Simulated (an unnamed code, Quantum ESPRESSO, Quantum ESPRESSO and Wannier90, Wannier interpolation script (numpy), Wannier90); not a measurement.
# free-standing triangular V monolayer, spacing 3.216 A: anomalous Hall and Nernst conductivities from Wannier functions

Wanted: a Wannier model of free-standing triangular V monolayer, spacing 3.216 A with spin–orbit coupling, checked against the run, and its Hall response.

Program: Quantum ESPRESSO and Wannier90. Level of theory: PBE, plane waves, spinors with spin–orbit coupling; Wannier interpolation. Results are calculated unless marked as measured.

## Step 1: The starting structure

The cell holds 1 atom: 1 V. Cell: a = 3.216 Å, b = 3.216 Å, c = 14.000 Å, α = 90.0°, β = 90.0°, γ = 120.0°. model lattice. Vacuum lies along c.

 

## Step 2: The state with spin–orbit coupling

Anomalous and spin Hall currents need spin–orbit coupling here, so the states are spinors from the start. The run fixes the density and the energy scale for the windows of the Wannier step. With the coupling on, the direction of the moments lowers the symmetry and decides which components may be finite.

Starting order: parallel moments, majority spin along (0.00, 0.00, 1.00).

The input, scf.in:

```
&control
  calculation = 'scf', prefix = 'w', outdir = './tmp', pseudo_dir = './pseudo'
/
&system
  ibrav = 0, nat = 1, ntyp = 1
  ecutwfc = 71
  occupations = 'smearing', smearing = 'fd', degauss = 0.003675
  nbnd = 29
  noncolin = .true., lspinorb = .true.
  starting_magnetization(1) = 0.173, angle1(1) = 0.0000, angle2(1) = 0.0000
/
&electrons
  conv_thr = 1e-09, mixing_beta = 0.4, mixing_mode = 'plain', electron_maxstep = 100
/
CELL_PARAMETERS angstrom
 3.21600000 0.00000000 0.00000000
 -1.60800000 2.78513800 0.00000000
 0.00000000 0.00000000 14.00000000
ATOMIC_SPECIES
 V 1.0 V.upf
ATOMIC_POSITIONS crystal
 V 0.00000000 0.00000000 0.50000000
K_POINTS automatic
 8 8 1 0 0 0
```

On the command line:

```
$ OMP_NUM_THREADS=1 mpirun -n 2 pw.x -nk 2 -in scf.in > scf.out
```

Log:

```text
[excerpt: banner, timings and solver notes left out]
Program PWSCF v.7.5 starts
     bravais-lattice index     =            0
     lattice parameter (alat)  =       6.0774  a.u.
     unit-cell volume          =     846.2280 (a.u.)^3
     number of atoms/cell      =            1
     number of atomic types    =            1
     number of electrons       =        13.00
     number of Kohn-Sham states=           29
     kinetic-energy cutoff     =      71.0000  Ry
     charge density cutoff     =     284.0000  Ry
     scf convergence threshold =      1.0E-09
     mixing beta               =       0.4000
     number of iterations used =            8  plain     mixing
     Exchange-correlation= PBE
                           (   1   4   3   4   0   0   0)
     Noncollinear calculation with spin-orbit
     celldm(1)=   6.077359  celldm(2)=   0.000000  celldm(3)=   0.000000
     celldm(4)=   0.000000  celldm(5)=   0.000000  celldm(6)=   0.000000
     crystal axes: (cart. coord. in units of alat)
               a(1) = (   1.000000   0.000000   0.000000 )
               a(2) = (  -0.500000   0.866025   0.000000 )
               a(3) = (   0.000000   0.000000   4.353234 )
     reciprocal axes: (cart. coord. in units 2 pi/alat)
               b(1) = (  1.000000  0.577350 -0.000000 )
               b(2) = (  0.000000  1.154700  0.000000 )
               b(3) = (  0.000000 -0.000000  0.229714 )
     PseudoPot. # 1 for V  read from file:
     ./pseudo/V.upf
     Pseudo is Norm-conserving + core correction, Zval = 13.0
     Generated using ONCVPSP code by D. R. Hamann
     atomic species   valence    mass     pseudopotential
     V                13.00     1.00000     V ( 1.00)
     24 Sym. Ops., with inversion, found
   Cartesian axes
     site n.     atom                  positions (alat units)
         1        V      tau(   1) = (   0.0000000   0.0000000   2.1766169  )
     number of k points=    10  Fermi-Dirac smearing, width (Ry)=  0.0037
                       cart. coord. in units 2pi/alat
        k(    1) = (   0.0000000   0.0000000   0.0000000), wk =   0.0156250
        k(    2) = (   0.0000000   0.1443376   0.0000000), wk =   0.0937500
        k(    3) = (   0.0000000   0.2886751   0.0000000), wk =   0.0937500
        k(    4) = (   0.0000000   0.4330127   0.0000000), wk =   0.0937500
        k(    5) = (   0.0000000  -0.5773502   0.0000000), wk =   0.0468750
        k(    6) = (   0.1250000   0.2165063   0.0000000), wk =   0.0937500
        k(    7) = (   0.1250000   0.3608439   0.0000000), wk =   0.1875000
        k(    8) = (   0.1250000   0.5051814   0.0000000), wk =   0.1875000
[... cut ...]
          k = 0.1250 0.3608 0.0000 (  8562 PWs)   bands (ev):
   -66.7068 -63.6648 -40.9296 -40.6121 -40.3370 -37.8360 -37.3424 -37.3388
    -3.8858  -2.7469  -2.5407  -2.1996  -2.1850  -1.5927  -1.1848  -0.2884
    -0.2180   0.9549   1.1325   1.5296   1.6781   3.0419   3.9112   4.3490
     5.1817   5.2842   5.7277   5.7390   5.9793
          k = 0.1250 0.5052 0.0000 (  8565 PWs)   bands (ev):
   -66.7040 -63.6618 -40.9456 -40.6092 -40.3529 -37.8538 -37.3560 -37.3390
    -3.5285  -2.6669  -2.0559  -2.0134  -1.7014  -1.3073  -0.3088  -0.2507
    -0.0653   0.9932   1.2322   2.3067   2.5519   3.1061   4.5290   4.6516
     5.7119   6.0202   6.1295   6.8529   7.0028
          k = 0.2500 0.4330 0.0000 (  8570 PWs)   bands (ev):
   -66.7040 -63.6618 -40.9447 -40.6092 -40.3538 -37.8525 -37.3575 -37.3390
    -2.9613  -2.9385  -2.5409  -2.0218  -1.8727  -1.0565  -0.5268  -0.1328
    -0.1114   0.7764   1.2154   2.4964   2.9925   4.1697   4.4201   4.6160
     5.4545   5.7482   6.1129   6.5121   6.6368
          k = 0.2500 0.5774 0.0000 (  8534 PWs)   bands (ev):
   -66.7027 -63.6604 -40.9508 -40.6080 -40.3610 -37.8590 -37.3655 -37.3376
    -3.0489  -2.4871  -2.4701  -2.0550  -1.9619  -0.7320  -0.2934   0.0124
     0.5385   1.3388   1.3471   2.1304   3.5266   4.0377   4.2421   4.3482
     5.8701   5.9006   6.0074   7.0634   7.3791
     the Fermi energy is    -1.7197 ev
!    total energy              =    -147.38736502 Ry
     estimated scf accuracy    <          9.8E-11 Ry
     smearing contrib. (-TS)   =      -0.00135328 Ry
     internal energy E=F+TS    =    -147.38601174 Ry
     The total energy is F=E-TS. E is the sum of the following terms:
     one-electron contribution =    -302.74441703 Ry
     hartree contribution      =     148.96702493 Ry
     xc contribution           =     -22.82121469 Ry
     ewald contribution        =      29.21259505 Ry
     total magnetization       =     0.00    -0.00     3.85 Bohr mag/cell
     absolute magnetization    =     3.85 Bohr mag/cell
     convergence has been achieved in  13 iterations
     XML data file, charge density, pseudopotentials, collected wavefunctions
     Called by init_run:
     Called by electrons:
     Called by c_bands:
     Called by *egterg:
     Called by h_psi:
                                        0.00s GPU  (     265 calls)
     General routines
     Parallel routines
=------------------------------------------------------------------------------=
   JOB DONE.
=------------------------------------------------------------------------------=
=------------------------------------------------------------------------------=
   JOB DONE.
=------------------------------------------------------------------------------=
```

Run time: 44 s. Hardware: 2 MPI ranks of Arm Neoverse V2, shared host.

This step gave:

```yaml
fermi_energy: -1.720 eV
magnetization: 0, 0, 3.85 μB
absolute_magnetization: 3.85 μB
```

Spin moment in the sphere by atom:

```csv
atom,x (μB),y (μB),z (μB),size
V1,0.00,0.00,3.21,3.21
```

The run ends ferromagnetic, in the typed pattern.

## Step 3: States along a path

A path that lies mostly off the mesh serves as the test of the interpolation.

The input, bands.in:

```
&control
  calculation = 'bands', prefix = 'w', outdir = './tmp', pseudo_dir = './pseudo', verbosity = 'low'
/
&system
  ibrav = 0, nat = 1, ntyp = 1
  ecutwfc = 71
  occupations = 'smearing', smearing = 'fd', degauss = 0.003675
  nbnd = 29
  noncolin = .true., lspinorb = .true.
  starting_magnetization(1) = 0.173, angle1(1) = 0.0000, angle2(1) = 0.0000
/
&electrons
  conv_thr = 1e-09, mixing_beta = 0.4, mixing_mode = 'plain', electron_maxstep = 100, diago_full_acc = .true.
/
CELL_PARAMETERS angstrom
 3.21600000 0.00000000 0.00000000
 -1.60800000 2.78513800 0.00000000
 0.00000000 0.00000000 14.00000000
ATOMIC_SPECIES
 V 1.0 V.upf
ATOMIC_POSITIONS crystal
 V 0.00000000 0.00000000 0.50000000
K_POINTS crystal_b
4
 0.00000000 0.00000000 0.00000000 10
 0.49999998 0.00000003 0.00000000 10
 0.33333332 0.33333337 0.00000000 10
 0.00000000 0.00000000 0.00000000 10
```

On the command line:

```
$ OMP_NUM_THREADS=1 mpirun -n 2 pw.x -nk 2 -in bands.in > bands.out
```

Log:

```text
[excerpt: banner, timings and solver notes left out]
[banner, memory and clock lines left out]
     bravais-lattice index     =            0
     lattice parameter (alat)  =       6.0774  a.u.
     unit-cell volume          =     846.2280 (a.u.)^3
     number of atoms/cell      =            1
     number of atomic types    =            1
     number of electrons       =        13.00
     number of Kohn-Sham states=           29
     kinetic-energy cutoff     =      71.0000  Ry
     charge density cutoff     =     284.0000  Ry
     Exchange-correlation= PBE
[...]
-0.1311   0.2074   0.4555   0.5490   1.4475   1.4920   1.9858   2.4352
     3.0353   3.5144   3.6417   4.2217   6.5940
          k = 0.0000 0.0000 0.0000 (  8525 PWs)   bands (ev):
   -66.7153 -63.6740 -40.8825 -40.6208 -40.2883 -37.7839 -37.3526 -37.2855
    -5.9334  -4.3629  -2.6605  -2.2956  -2.2448  -1.3781  -1.3406  -1.3122
    -0.1340   0.1734   0.4791   0.5263   1.4481   1.4761   1.9253   2.3760
     2.9643   3.4340   3.5835   4.1683   6.5231
     XML data file, pseudopotentials, collected wavefunctions
                                        0.00s GPU  (     769 calls)
                                        0.00s GPU  (     769 calls)
```

It took 77 s on 2 MPI ranks; 2.6 min of CPU time.

## Step 4: States on the Wannier mesh

This interface needs every point of a uniform mesh, without symmetry, and many empty states for the outer window.

The input, nscf.in:

```
&control
  calculation = 'nscf', prefix = 'w', outdir = './tmp', pseudo_dir = './pseudo', verbosity = 'low'
/
&system
  ibrav = 0, nat = 1, ntyp = 1
  ecutwfc = 71
  occupations = 'smearing', smearing = 'fd', degauss = 0.003675
  nbnd = 89
  noncolin = .true., lspinorb = .true.
  starting_magnetization(1) = 0.173, angle1(1) = 0.0000, angle2(1) = 0.0000
  nosym = .true., noinv = .true.
/
&electrons
  conv_thr = 1e-09, mixing_beta = 0.4, mixing_mode = 'plain', electron_maxstep = 100, diago_full_acc = .true.
/
CELL_PARAMETERS angstrom
 3.21600000 0.00000000 0.00000000
 -1.60800000 2.78513800 0.00000000
 0.00000000 0.00000000 14.00000000
ATOMIC_SPECIES
 V 1.0 V.upf
ATOMIC_POSITIONS crystal
 V 0.00000000 0.00000000 0.50000000
K_POINTS crystal
25
 0.0000000000 0.0000000000 0.0000000000 0.04000000
 0.0000000000 0.2000000000 0.0000000000 0.04000000
 0.0000000000 0.4000000000 0.0000000000 0.04000000
 ... (the rest of the uniform mesh)
```

On the command line:

```
$ OMP_NUM_THREADS=1 mpirun -n 2 pw.x -nk 2 -in nscf.in > nscf.out
```

Log:

```text
[excerpt: banner, timings and solver notes left out]
[banner, memory and clock lines left out]
     bravais-lattice index     =            0
     lattice parameter (alat)  =       6.0774  a.u.
     unit-cell volume          =     846.2280 (a.u.)^3
     number of atoms/cell      =            1
     number of atomic types    =            1
     number of electrons       =        13.00
     number of Kohn-Sham states=           89
     kinetic-energy cutoff     =      71.0000  Ry
     charge density cutoff     =     284.0000  Ry
[...]
16.3985  16.6223  16.6440  16.8974  16.9348  17.1012  17.1452  17.4658
    17.4941  18.3477  18.8209  19.5826  20.2140  20.5436  20.7812  20.8917
    21.1560  21.4687  21.6215  21.6982  21.8756  22.0491  22.2020  22.2513
    22.3879  22.7220  22.8559  23.1251  23.3009  23.7059  23.7946  24.1420
    24.5590
     the Fermi energy is    -1.7688 ev
     (compare with:    -1.7197 eV, computed in scf)
     XML data file, pseudopotentials, collected wavefunctions
                                        0.00s GPU  (     675 calls)
                                        0.00s GPU  (     675 calls)
```

The job ended after 4.7 min (2 MPI ranks; 9.4 min of CPU time).

## Step 5: The interface to Wannier90

Overlaps between neighbouring points give spreads and the position operator; the spin matrices serve the spin current.

The input, pw2wan.in:

```
&inputpp
  outdir = './tmp', prefix = 'w', seedname = 'w'
  write_mmn = .true., write_amn = .true., write_spn = .true., spn_formatted = .true.
/
```

On the command line:

```
$ OMP_NUM_THREADS=1 mpirun -n 2 pw2wannier90.x -in pw2wan.in > pw2wannier90.out
```

Log:

```text
[excerpt: banner, timings and solver notes left out]
[banner, memory and clock lines left out]
     Reading nscf_save data
     ./tmp/w.save/
     IMPORTANT: XC functional enforced from input :
     Exchange-correlation= PBE
                           (   1   4   3   4   0   0   0)
     Any further DFT definition will be discarded
     Please, verify this is what you really want
     Reading collected, re-writing distributed wavefunctions
      Spin CASE ( non-collinear )
  Wannier mode is: standalone
  -----------------
  *** Reading nnkp
  -----------------
[...]
0.000000    0.000000    2.176617  1  1  1    1.000000
[... cut ...]
  *** Compute  A projections
  Number of local k points =       25
  AMN calculated
  ---------------
  *** Compute  M
  ---------------
  Number of local k points =       25
  MMN calculated
  ------------------
  *** Compute  Spin
  ------------------
  Number of local k points =       25
  SPIN calculated
  *** Orbital terms are not computed
  *** SHC terms are not computed
  ----------------
  *** Write bands
  ----------------
  *** Plot info is not printed
  *** Parity info is not printed
  ------------
  *** Stop pp
  ------------
     Internal routines:
     Internal routines:
```

Wall time 46 s (2 MPI ranks).

## Step 6: Wannier90

The subspace is chosen for smoothness across the zone with the frozen states kept; with no localisation steps the functions are the projections of the trial orbitals on that subspace.

The input, w.win:

```
num_wann = 18
num_bands = 81
exclude_bands = 1-8
dis_win_max = 22.67
dis_froz_max = 1.28
dis_num_iter = 100
dis_conv_tol = 1e-7
dis_mix_ratio = 0.8
num_iter = 0
conv_tol = 1e-6
conv_window = 4
num_print_cycles = 50
guiding_centres = true
spinors = true
spn_formatted = true
write_u_matrices = true
begin projections
f=0.000000,0.000000,0.500000:s;p;d
end projections
begin unit_cell_cart
ang
 3.21600000 0.00000000 0.00000000
 -1.60800000 2.78513800 0.00000000
 0.00000000 0.00000000 14.00000000
end unit_cell_cart
begin atoms_frac
V 0.00000000 0.00000000 0.50000000
end atoms_frac
mp_grid = 5 5 1
begin kpoints
 0.0000000000 0.0000000000 0.0000000000
 0.0000000000 0.2000000000 0.0000000000
 0.0000000000 0.4000000000 0.0000000000
 ... (the rest of the uniform mesh)
end kpoints
```

On the command line:

```
$ OMP_NUM_THREADS=1 mpirun -n 2 wannier90.x w > wannier90.out
```

Log:

```text
[excerpt: banners, tables of k-points and intermediate centres left out]
                                    SYSTEM
                                    ------
                              Lattice Vectors (Ang)
                    a_1     3.216000   0.000000   0.000000
                    a_2    -1.608000   2.785138   0.000000
                    a_3     0.000000   0.000000  14.000000
                   Unit Cell Volume:     125.39805  (Ang^3)
                        Reciprocal-Space Vectors (Ang^-1)
                    b_1     1.953727   1.127985  -0.000000
                    b_2     0.000000   2.255969   0.000000
                    b_3     0.000000  -0.000000   0.448799
 *----------------------------------------------------------------------------*
 |   Site       Fractional Coordinate          Cartesian Coordinate (Ang)     |
 +----------------------------------------------------------------------------+
 | v    1   0.00000   0.00000   0.50000   |    0.00000   0.00000   7.00000    |
 *----------------------------------------------------------------------------*
                                ------------
                                K-POINT GRID
                                ------------
             Grid size =  5 x  5 x  1      Total points =   25
 *---------------------------------- MAIN ------------------------------------*
 |  Number of Wannier Functions               :                18             |
 |  Number of Objective Wannier Functions     :                18             |
 |  Number of input Bloch states              :                81             |
 |  Output verbosity (1=low, 5=high)          :                 1             |
[... cut ...]
 |  Iter     Omega_I(i-1)      Omega_I(i)      Delta (frac.)    Time   |<-- DIS
 +---------------------------------------------------------------------+<-- DIS
[... further iterations ...]
             <<<      Delta < 1.000E-07  over  3 iterations     >>>
             <<< Disentanglement convergence criteria satisfied >>>
        Final Omega_I    18.55157896 (Ang^2)
 +----------------------------------------------------------------------------+
 Writing checkpoint file w.chk... done
 *------------------------------- WANNIERISE ---------------------------------*
[... further iterations ...]
 | Iter  Delta Spread     RMS Gradient      Spread (Ang^2)  |<-- CONV
 +--------------------------------------------------------------------+<-- CONV
 Initial State
      0     0.313E+02     0.0000000000       31.3126853548  <-- CONV
 Final State
  WF centre and spread    1  (  0.000000, -0.000000,  7.000000 )     2.46147639
  WF centre and spread    2  (  0.000000, -0.000000,  7.000000 )     2.56873016
  WF centre and spread    3  (  0.000000, -0.000000,  7.000000 )     3.27943775
  WF centre and spread    4  ( -0.000000,  0.000000,  7.000000 )     2.99820253
  WF centre and spread    5  ( -0.000000,  0.000000,  7.000000 )     2.69506071
  WF centre and spread    6  (  0.000000, -0.000000,  7.000000 )     2.77281291
  WF centre and spread    7  (  0.000000, -0.000000,  7.000000 )     2.69506073
  WF centre and spread    8  (  0.000000, -0.000000,  7.000000 )     2.77281295
  WF centre and spread    9  (  0.000000, -0.000000,  7.000000 )     0.83436847
  WF centre and spread   10  (  0.000000, -0.000000,  7.000000 )     1.22392643
  WF centre and spread   11  (  0.000000, -0.000000,  7.000000 )     0.87036270
  WF centre and spread   12  ( -0.000000,  0.000000,  7.000000 )     1.09449474
  WF centre and spread   13  (  0.000000, -0.000000,  7.000000 )     0.87036276
  WF centre and spread   14  ( -0.000000,  0.000000,  7.000000 )     1.09449488
  WF centre and spread   15  ( -0.000000, -0.000000,  7.000000 )     0.74174973
  WF centre and spread   16  (  0.000000, -0.000000,  7.000000 )     0.79879087
  WF centre and spread   17  (  0.000000,  0.000000,  7.000000 )     0.74174975
  WF centre and spread   18  ( -0.000000, -0.000000,  7.000000 )     0.79879090
  Sum of centres and spreads (  0.000000, -0.000000,126.000000 )    31.31268535
         Spreads (Ang^2)       Omega I      =    18.551578965
        ================       Omega D      =     0.000015160
                               Omega OD     =    12.761091230
    Final Spread (Ang^2)       Omega Total  =    31.312685355
 Writing checkpoint file w.chk... done
 *---------------------------------------------------------------------------*
 |                               PLOTTING                                    |
 *---------------------------------------------------------------------------*
 All done: wannier90 exiting
```

Read from the output:

```yaml
gauge_invariant_spread: 18.55 Å²
diagonal_spread: 1.52e-5 Å²
off_diagonal_spread: 12.76 Å²
total_spread: 31.31 Å²
```

[end of part 1 of 3]

[Logs and program files are shortened in this print: banners, set-up blocks, solver, clock and traceback lines can be left out without a mark of their own.]

[Logs are printed without paths, hosts, clocks, repeated set-up lines and the standing remarks that a program may print on its own settings, such as how far it seeks lower states.]

[Hosts, paths, dates, database ids (printed as entryN), source tags and the programs' standing remarks are cut or masked in the printed files.]

[Where a cell is said to come from a database of computed structures, the database is the Materials Project.]

[Lattice constants of own cells that a recipe calls measured were typed without a cited source.]
